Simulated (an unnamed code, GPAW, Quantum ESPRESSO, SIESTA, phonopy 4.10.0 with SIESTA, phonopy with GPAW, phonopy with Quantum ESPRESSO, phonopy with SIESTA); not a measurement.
System: YNb, space group Pm-3m.

Symmetry: Pm-3m, No. 221, cubic system. The conventional cell has a = 3.517 Å, b = 3.517 Å, c = 3.517 Å, α = 90.00°, β = 90.00°, γ = 90.00°. Nearest to Nb lie 8 Y at 3.05 Å. Y has 8 Nb at 3.05 Å nearest. Farther neighbours are not listed.

```
Nb Y
1.0
     3.51734    0.00000    0.00000
     0.00000    3.51734    0.00000
     0.00000    0.00000    3.51734
Nb Y
1 1
Direct
  0.00000 0.00000 0.00000
  0.50000 0.50000 0.50000
```

Computed with phonopy 4.10.0 with SIESTA 5.4.2: DFT LDA, numerical atomic orbitals (DZP), PseudoDojo norm-conserving pseudopotentials converted to PSML. Settings: grid guard on, DZP basis, cutoff 800 Ry, orbital energy shift 0.002 Ry, smearing width 0.1 eV, 12×12×12 k-mesh, own relaxed cell on, 1×1×1 supercell, displacement 0.01 Å, n displaced cells 2.

No LO-TO term; unit eigenvectors of the mass-weighted matrix.

Q: Give the vibrational modes at Γ at this level of theory.

2 atoms give 6 modes, of which three are translations at zero and 3 are optical. In the optical mode the centre of mass rests, so Y takes the share M(Nb)/(M(Y) + M(Nb)) = 51 % of the kinetic energy. The highest mode in this list at Γ, 193.8 cm⁻¹, has its largest share on Y (51 % of the kinetic energy).

Modes at Γ, with each element's share of the kinetic energy:

```csv
mode,frequency (cm⁻¹),symmetry,Nb %,Y %
1,0.0,T1u,51,49
2,0.0,T1u,51,49
3,0.0,T1u,51,49
4,193.8,T1u,49,51
5,193.8,T1u,49,51
6,193.8,T1u,49,51
```

Displacements in mode 5 (193.8 cm⁻¹), the largest set to 1:
```
Nb1  0.00  0.00 -0.96
Y2   0.00  0.00  1.00
```

Run time: 3.2 min on 4 threads of Intel Xeon at 2.70GHz, shared host (SIESTA, forces on displaced supercells, LDA, YNb, 2 atoms, k-mesh 12×12×12, basis DZP, supercell 1×1×1).

[Host names and launcher messages were left out of these logs when they were recorded.]

[Logs are printed without paths, hosts, clocks, repeated set-up lines and the standing remarks that a program may print on its own settings, such as how far it seeks lower states.]

[Hosts, paths, dates, database ids (printed as entryN), source tags and the programs' standing remarks are cut or masked in the printed files.]

[This study's Quantum ESPRESSO runs used version 7.5.]
